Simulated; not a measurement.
# How the conductance of NbC/ScN/NbC changes with thickness, part 3 of 6

Wanted: T(E), the conductance and its decay constant for NbC/ScN/NbC. Both electrodes are NbC rock salt(111); the barrier is ScN rock salt(111) (N and N faces). In the first transport cell, after relaxation, the nearest pair of electrode and barrier is C–N at 2.31 Å, at a slant, at the lower face and C–N at 2.31 Å, at a slant, at the upper one. PBE all but closes the gap of ScN, so the layer may be no tunnel barrier here. All share a net of side 3.182 Å, which strains the lower electrode by +0.0 % and the barrier by -0.4 %, against typed lattice constants near PBE's. The first steps treat the bulk electrodes alone.

PBE DFT, plane waves, PAW files (the session's first sound run).

So far. Step 3 (Relaxing the interfaces): The largest force component on a free atom ends at 0.014 eV/Å. At one or more of this run's solves the program warned of density in the dipole ramp over its bound, where dipole, forces and levels can be off.

## Step 4: The open system: T(E)

This step: PBE DFT, plane waves, PAW files; ballistic transmission by layer matching between semi-infinite leads.

System of this step: NbC/ScN/NbC. The cell holds 37 atoms: 16 C, 14 Nb, 4 N and 3 Sc. Its edges and angles: a = 3.182 Å, b = 3.182 Å, c = 59.982 Å, α = 90.0°, β = 90.0°, γ = 120.0°. Regions: left electrode, 15 atoms (8 C and 7 Nb); barrier, 7 atoms (4 N and 3 Sc); right electrode, 15 atoms (8 C and 7 Nb). Vacuum lies along c.

The relaxed core is set between ideal electrode layers (this cell holds 7 atomic planes between the electrodes; where that differs from the relaxed slab, whole periods were copied in or cut out without a new relaxation), which the solver continues as semi-infinite leads. A wide energy window on a coarse mesh (12×12) shows where the Fermi level lies against the barrier's bands; the projected density of states shows how far the metals' states reach in.

File input.yaml:

```yaml
crystal:
  lattice:
    - [3.182, 0.0, 0.0]
    - [-1.591, 2.7556928348, 0.0]
    - [0.0, 0.0, 59.9818645333]
  atoms:
    - { symbol: C, position: [0.66666667, 0.33333333, 0.1167019407] }
    - { symbol: Nb, position: [0.0, 0.0, 0.1382348788] }
    - { symbol: C, position: [0.33333333, 0.66666667, 0.1597678168] }
    - { symbol: Nb, position: [0.66666667, 0.33333333, 0.1813007548] }
    - { symbol: C, position: [0.0, 0.0, 0.2028336928] }
    - { symbol: Nb, position: [0.33333333, 0.66666667, 0.2243666309] }
    - { symbol: C, position: [0.66666667, 0.33333333, 0.2458995689] }
    - { symbol: Nb, position: [0.0, 0.0, 0.2674325069] }
    - { symbol: C, position: [0.33333333, 0.66666667, 0.2889654449] }
    - { symbol: Nb, position: [0.66666667, 0.33333333, 0.3104983829] }
    - { symbol: C, position: [0.0, 0.0, 0.332031321] }
    - { symbol: Nb, position: [0.33333333, 0.66666667, 0.353564259] }
    - { symbol: C, position: [0.66666667, 0.33333333, 0.375097197] }
    - { symbol: Nb, position: [0.0, 0.0, 0.396630135] }
    - { symbol: C, position: [0.33333333, 0.66666667, 0.4145713001] }
    - { symbol: "N", position: [0.66666667, 0.33333333, 0.4379930323] }
    - { symbol: Sc, position: [0.0, 0.0, 0.4561079103] }
    - { symbol: "N", position: [0.33333333, 0.66666667, 0.4785407828] }
    - { symbol: Sc, position: [0.66666667, 0.33333333, 0.4999999997] }
    - { symbol: "N", position: [0.0, 0.0, 0.5214592417] }
    - { symbol: Sc, position: [0.33333333, 0.66666667, 0.543892092] }
    - { symbol: "N", position: [0.66666667, 0.33333333, 0.5620069883] }
    - { symbol: C, position: [0.0, 0.0, 0.5854286923] }
    - { symbol: Nb, position: [0.33333333, 0.66666667, 0.603369865] }
    - { symbol: C, position: [0.66666667, 0.33333333, 0.624902803] }
    - { symbol: Nb, position: [0.0, 0.0, 0.646435741] }
    - { symbol: C, position: [0.33333333, 0.66666667, 0.667968679] }
    - { symbol: Nb, position: [0.66666667, 0.33333333, 0.6895016171] }
    - { symbol: C, position: [0.0, 0.0, 0.7110345551] }
    - { symbol: Nb, position: [0.33333333, 0.66666667, 0.7325674931] }
    - { symbol: C, position: [0.66666667, 0.33333333, 0.7541004311] }
    - { symbol: Nb, position: [0.0, 0.0, 0.7756333691] }
    - { symbol: C, position: [0.33333333, 0.66666667, 0.7971663072] }
    - { symbol: Nb, position: [0.66666667, 0.33333333, 0.8186992452] }
    - { symbol: C, position: [0.0, 0.0, 0.8402321832] }
    - { symbol: Nb, position: [0.33333333, 0.66666667, 0.8617651212] }
    - { symbol: C, position: [0.66666667, 0.33333333, 0.8832980593] }
kpoints:
  mp_grid: { grid: [12, 12, 1] }
scf:
  occupations: { method: fermi_dirac, width: 0.1 }
  max_iter: 150
hamiltonian:
  xc: pbe
output:
  transmission:
    kmesh: [12, 12]
    e_range: [-2, 3]
    de: 0.1
    leads: [[6, 8], [29, 31]]
  dos: { projected: true, e_range: [-6, 5], de: 0.05 }
  write_potential: true
  write_density: true
  volumetric_format: npy
  elf: true
```

Command:

```
dft run input.yaml --threads 4 --pin off --max-ram 12288MiB --backend cpu --events-out ev --progress --plain --runs-dir out
```

Numbers of over 12 decimals in the logs are rounded to 6 here.

Log:

```text
Warning: the atoms were moved onto the symmetric positions of the space group found under crystal.symmetry.tolerance 1.0e-5 (fractional; no operation is sought that the atoms, as they stand in a round, miss by more than twice it, and no atom is moved by as much as it), and the run uses the moved positions. Before a round's move an operation carried an atom to 1.34e-6 Å from where it should land, the largest such dist [...]
[...]
Crystal: 37 atoms, lattice volume = 525.958 Å³
Basis set: ecut = 420 eV, 10365 PW (Γ)
Bands: 187, of which v1, the nominal top of the filled ones, is band 150 counted from 1 (149 counted from 0)
Symmetry: 12 space group operations
[...]
k-points: 19 of 144
[...]
SCF iter   1: F=—  HF=-75698.657786 eV  |F-HF|=—  |Δ(HF+E_count)|=         —  Δρ=1.32e-2  dr2=1.92e1  ethr=1.77e-3  ⟨swp⟩=6.2  Hψ=15565  notcnv=0
[...]
SCF iter  10: F=-75698.356301 eV  HF=-75698.356301 eV  |F-HF|=3.87e-8  |Δ(HF+E_count)|=   1.88e-8  Δρ=1.59e-6  dr2=4.20e-8  ethr=3.34e-11  ⟨swp⟩=9.2  Hψ=10082  notcnv=0
SCF 1 converged in 10 iterations: F = -75698.356301 eV  dr2 = 4.20e-8
[...]
transmission: 109 of 1083 steps passed
transmission: 219 of 1083 steps passed
[...]
transmission: 1083 of 1083 steps passed
WARN: The output density's exchange-correlation potential varies sharply where the density is thin. Do not read a vacuum level from v_tot or v_xc, or from such a field of the output density. On a cell that repeats whose density bears no net charge and no dipole along the vacuum's axis use v_es (v_loc + v_h of the components); under efield.dipole_correction with no amplitude use v_es + v_field, which holds any externa [...]
SCF converged after 10 iterations
Free energy (F): -75698.356301 eV
[...]
Internal energy: -75697.751472 eV  (E = F + TS)
E sigma→0 (E₀):  -75698.053887 eV
Entropy (-TS):   -0.604830 eV (-16.347 meV/atom)
Fermi energy:    11.576424 eV
[...]
--- Band table (eV; the first three rows and the last of 19) ---
  k-point 0: bands = [... 146 lower, 11.0551, 11.3313, 11.4887, 11.4887, 11.4889, 11.4889, 11.5755, 11.5755, ... 33 higher]
  k-point 1: bands = [... 146 lower, 11.0786, 11.1652, 11.3890, 11.4689, 11.4742, 11.6534, 11.7125, 11.7184, ... 33 higher]
  k-point 2: bands = [... 146 lower, 11.1144, 11.1186, 11.1785, 11.2230, 11.3366, 11.4873, 11.5590, 11.6998, ... 33 higher]
  k-point 18: bands = [... 146 lower, 11.8036, 11.8036, 12.4052, 12.4053, 12.4309, 12.4309, 12.4314, 12.4314, ... 33 higher]
--- Transmission ---
  basis      : 85 plane waves across, 57 finite elements along
  points     : 19, standing for a mesh of 12 x 12
  energies   : 51 from -2.000000 to 3.000000 eV about the Fermi level, 0.100000 eV apart; the leads are filled to 0.000000 eV, and channels, transmission and decay are at 0.000000 eV
  crystal 0  : Nb1C1, at the sites [6, 8], period 2.5832 Å, over 18.08 Å; its Hamiltonian steps by up to 64.8 meV: too much for a lead, lay more layers or, if its atoms are ordered, name the step of that order
    offset         : up to 0.0000 Å between an atom of the period and one for which it stands
    channels       : 1.333333e0 a spin
    conductance    : none, the energies end too early or step too widely for 300 K: set another output.transmission.e_range or a lower de, or, where they end at an eighth of basis.ecutwfc, a higher one
    slowest decay  : 0.3225 /Å at (0.3333, 0.3333)
[...]
channels       : 1.333333e0 a spin
[...]
slowest decay  : 0.3230 /Å at (0.3333, 0.3333)
  junction   : crystal 0 to crystal 1, 15.93 to 43.82 Å
    transmission   : 2.256691e-1 a spin
[...]
```

Wall time 2.1 min (4 threads of Arm Neoverse V1, shared host); peak memory 3.6 GiB; 8 min of CPU time.

In the SCF lines HF is the Harris–Foulkes energy and dr2 the Hartree energy of the density residual, in eV; the loop may stop once dr2 is under the threshold and the program's other checks hold. Hψ counts applications of the Hamiltonian.

This step gave:

```yaml
free_energy: -75698.3563 eV
fermi_energy: 11.58 eV
level_to_which_the_leads_are_filled: 0 eV from the Fermi level
transmission_at_the_fermi_level_a_spin_zone_mean: 0.2257
channels_of_the_lower_lead: 1.333
channels_of_the_upper_lead: 1.333
potential_step_in_the_lower_lead: 64.8 meV
potential_step_in_the_upper_lead: 12.8 meV
```

One spin. Transmission, zone mean against energy, zero at the Fermi level:

energy (eV), transmission, zone mean and a bar:
```
    -2.00      0.192 ############
    -1.90      0.226 ##############
    -1.80      0.182 ###########
    -1.70      0.129 ########
    -1.50      0.182 ############
    -1.30      0.372 ########################
    -1.10      0.366 #######################
    -1.00      0.380 ########################
    -0.80      0.432 ############################
    -0.70      0.467 ##############################
    -0.60      0.398 ##########################
    -0.40      0.314 ####################
    -0.30      0.235 ###############
    -0.10      0.254 ################
     0.00      0.226 ##############
     0.10      0.150 #########
     0.20      0.109 #######
     0.40      0.121 ########
     0.60      0.057 ###
     0.80      0.044 ###
     0.90      0.040 ##
     1.10      0.032 ##
     1.30      0.022 #
     1.40      0.015 #
     1.60      0.005 
     1.80      0.075 #####
     2.00      0.220 ##############
     2.10      0.194 ############
     2.30      0.118 #######
     2.50      0.035 ##
     2.70      0.098 ######
     2.80      0.039 ##
     3.00      0.093 ######
```

One spin. Open channels, zone mean against energy, zero at the Fermi level:

| energy (eV) | lower lead | upper lead |
| --- | --- | --- |
| -2.00 | 0.417 | 0.417 |
| -1.90 | 0.375 | 0.375 |
| -1.70 | 0.417 | 0.417 |
| -1.60 | 0.375 | 0.375 |
| -1.50 | 0.5 | 0.5 |
| -1.30 | 0.569 | 0.569 |
| -1.20 | 0.646 | 0.646 |
| -1.10 | 0.771 | 0.771 |
| -0.90 | 0.938 | 0.938 |
| -0.80 | 0.965 | 0.965 |
| -0.60 | 1.09 | 1.09 |
| -0.50 | 1.01 | 1.01 |
| -0.40 | 1.01 | 1.01 |
| -0.20 | 1.21 | 1.21 |
| -0.10 | 1.25 | 1.25 |
| 0.00 | 1.33 | 1.33 |
| 0.20 | 1.38 | 1.38 |
| 0.30 | 1.38 | 1.38 |
| 0.40 | 1.39 | 1.39 |
| 0.60 | 1.39 | 1.39 |
| 0.70 | 1.64 | 1.64 |
| 0.80 | 1.64 | 1.64 |
| 1.00 | 1.76 | 1.76 |
| 1.10 | 1.76 | 1.76 |
| 1.20 | 1.81 | 1.81 |
| 1.40 | 1.56 | 1.56 |
| 1.50 | 1.72 | 1.68 |
| 1.60 | 1.81 | 1.81 |
| 1.80 | 2.26 | 2.26 |
| 1.90 | 2.51 | 2.51 |
| 2.10 | 2.35 | 2.35 |
| 2.20 | 1.98 | 1.98 |
| 2.30 | 1.98 | 1.98 |
| 2.50 | 1.65 | 1.65 |
| 2.60 | 1.56 | 1.56 |
| 2.70 | 1.35 | 1.35 |
| 2.90 | 1.23 | 1.23 |
| 3.00 | 1.35 | 1.35 |

Transmission over k1 and k2. At 0.0000 eV from the Fermi level.

Ten even steps from '0' (0.000) to '9' (0.817):
```
021001201001
012888210000
008177180000
008790978001
018701107810
122191419122
001870110781
010087909780
000008177180
000001288821
010010210012
100000100000
```
Columns: k1 (b1) from -0.5 to 0.417; rows upwards: k2 (b2) from -0.5 to 0.417.

Open channels of the lower lead over k1 and k2. At 0.0000 eV from the Fermi level.

Ten even steps from '0' (0.00) to '9' (3.00):
```
333663333333
333636333303
666333366633
363366633633
336366663633
333366966333
333636666363
333633666336
633666333366
330333363633
333333336633
333633333633
```
Columns: k1 (b1) from -0.5 to 0.417; rows upwards: k2 (b2) from -0.5 to 0.417.

Projected DOS an atom over height of the atomic layer and energy from the Fermi level. Layers: C Nb C Nb C Nb C Nb C Nb C Nb C Nb C N Sc N Sc N Sc N C Nb C Nb C Nb C Nb C Nb C Nb C Nb C; projections on atoms miss part of the total, and the computed bands can run out at the top of the range; a column is the mean of 3 neighbouring layers, the last of those left over.

Values in states/eV, 22 rows by 13 columns, each cell a mean:
```
0.54 0.99 0.68 1.14 0.67 0.15 0.21 0.63 0.73 1.09 0.66 0.81 0.43
0.37 0.66 0.52 0.66 0.59 0.11 0.08 0.57 0.43 0.76 0.49 0.48 0.40
0.32 0.63 0.39 0.61 0.37 0.07 0.03 0.35 0.41 0.60 0.42 0.44 0.46
0.34 0.62 0.42 0.61 0.38 0.15 0.06 0.42 0.42 0.60 0.45 0.41 0.56
0.40 0.47 0.32 0.46 0.68 0.55 0.14 1.02 0.36 0.45 0.31 0.38 0.72
0.64 0.44 0.34 0.43 0.63 0.63 0.24 0.95 0.32 0.47 0.34 0.42 1.17
0.71 0.35 0.25 0.33 0.52 0.69 0.30 0.86 0.27 0.34 0.28 0.43 1.25
0.61 0.39 0.34 0.39 0.36 0.66 0.32 0.70 0.32 0.40 0.32 0.46 0.90
0.64 0.22 0.21 0.28 0.19 0.36 0.26 0.27 0.24 0.24 0.19 0.38 1.06
0.55 0.23 0.20 0.20 0.17 0.41 0.43 0.18 0.18 0.21 0.19 0.35 0.88
0.33 0.13 0.14 0.15 0.20 0.87 1.02 0.22 0.16 0.13 0.13 0.20 0.53
0.32 0.18 0.20 0.17 0.17 0.98 1.18 0.23 0.17 0.17 0.20 0.25 0.39
0.72 0.26 0.22 0.25 0.33 0.98 0.91 0.49 0.29 0.22 0.26 0.51 0.89
0.36 0.27 0.28 0.32 0.46 0.87 0.72 0.64 0.37 0.30 0.27 0.33 0.31
0.42 0.41 0.41 0.39 0.37 0.60 0.53 0.46 0.38 0.42 0.40 0.48 0.19
0.92 0.69 0.54 0.64 0.56 0.45 0.41 0.53 0.58 0.57 0.62 1.12 0.26
0.92 1.29 1.24 1.27 1.03 0.42 0.30 0.76 1.30 1.33 1.17 1.37 0.12
0.57 1.83 1.96 1.95 1.19 0.34 0.14 0.88 1.81 1.98 1.93 1.09 0.11
0.51 1.03 1.00 0.93 1.09 0.54 0.17 1.25 0.84 1.00 0.99 0.84 0.12
0.24 0.47 0.38 0.48 0.69 0.23 0.08 0.62 0.58 0.39 0.43 0.39 0.05
0.30 0.50 0.50 0.49 0.43 0.07 0.02 0.31 0.50 0.48 0.52 0.44 0.06
0.14 0.44 0.42 0.43 0.28 0.02 0.00 0.15 0.43 0.43 0.43 0.27 0.02
```
Columns: height of the atomic layer (Å) from 8.29 to 53.0 (not evenly spaced); rows upwards: energy from the Fermi level (eV) from -6 to 2.

Electrostatic potential energy in the ca plane at fractional y = 0.333, with atoms of C and Nb and N and Sc within 0.2 Å of it. With pseudopotentials it is smooth inside the atoms' cores, unlike the true potential.

Ten even steps from '0' (-50 eV) to '9' (14 eV), each cell a mean:
```
46899988988888899999889999999766799999998899
03799999841489999996227999998411479999983259
01699999710179999994006999997300279999961038
03799999852589999997348999998521489999984369
57899988888888899999999999999876799999999999
89998877899987788999998889999999999998889999
99998766799976678999998778999999999988789999
89999877899987789999998889999999999998889999
```
Columns run along c (16.0 Å, from fractional 0.31 to 0.58 of the cell; values clipped at the 3rd and 97th percentile), rows up along a (3.2 Å). Atoms in or near the plane, at fractional coordinates: C at (0.38, 0.67), N at (0.44, 0.67), Sc at (0.50, 0.67), N at (0.56, 0.67).

Valence density in the ca plane at fractional y = 0.333, with atoms of C and Nb and N and Sc within 0.2 Å of it. It is the smooth field of the valence electrons, not physical close to the nuclei.

Values in e/Å³, 5 rows by 16 columns, each cell a mean:
```
1.5 0.3 0.3 0.9 0.6 0.2 0.3 1.2 0.4 0.1 0.7 2.2 0.2 0.2 0.9 0.8
3.1 0.2 0.3 1.4 0.9 0.2 0.4 3.0 0.7 0.1 1.8 5.7 0.3 0.1 1.9 2.0
1.5 0.2 0.3 0.9 0.6 0.2 0.3 1.3 0.4 0.2 0.7 2.3 0.2 0.2 0.9 0.9
0.4 0.5 0.6 0.3 0.4 0.6 0.3 0.2 0.3 0.4 0.3 0.2 0.4 0.4 0.3 0.2
0.4 0.5 0.6 0.3 0.4 0.6 0.3 0.2 0.4 0.4 0.3 0.2 0.4 0.4 0.3 0.2
```
Columns run along c (16.0 Å, from fractional 0.31 to 0.58 of the cell), rows up along a (3.2 Å). Atoms in or near the plane, at fractional coordinates: C at (0.38, 0.67), N at (0.44, 0.67), Sc at (0.50, 0.67), N at (0.56, 0.67).

ELF in the ca plane at fractional y = 0.333, with atoms of C and Nb and N and Sc within 0.2 Å of it. It is the smooth field of the valence electrons, not physical close to the nuclei.

Ten even steps from '0' (0.00) to '9' (0.83), each cell a mean:
```
00000000000000026899852123423674244212479863
00000000000000147987785322227878412224886697
00000000000000148961476322138538611225871388
00000000000000147998885222227888412223787786
00000000000000025899852124533554244212368852
00000000000000001355322324764223576323224422
00000000000000000112113435786334786334212213
00000000000000002466422224763222576322235422
```
Columns run along c (16.0 Å, from fractional 0.00 to 0.27 of the cell), rows up along a (3.2 Å). Atoms in or near the plane, at fractional coordinates: C at (0.12, 0.67), Nb at (0.18, 0.67), C at (0.25, 0.67).

At the Fermi level the transmission is 0.23, as a zone mean for one spin on this coarse mesh. At the Fermi level the layers of this cell's barrier hold from 0.088 to 0.92 states an eV and atom: none is empty there, through tails of the electrodes' states or through bands of its own. In the worse lead the potential repeats within 65 meV, which the program flags as too much for a lead, so G carries that doubt.

[end of part 3 of 6]

[Logs are printed without paths, hosts, clocks, repeated set-up lines and the standing remarks that a program may print on its own settings, such as how far it seeks lower states.]

[Hosts, paths, dates, database ids (printed as entryN), source tags and the programs' standing remarks are cut or masked in the printed files.]
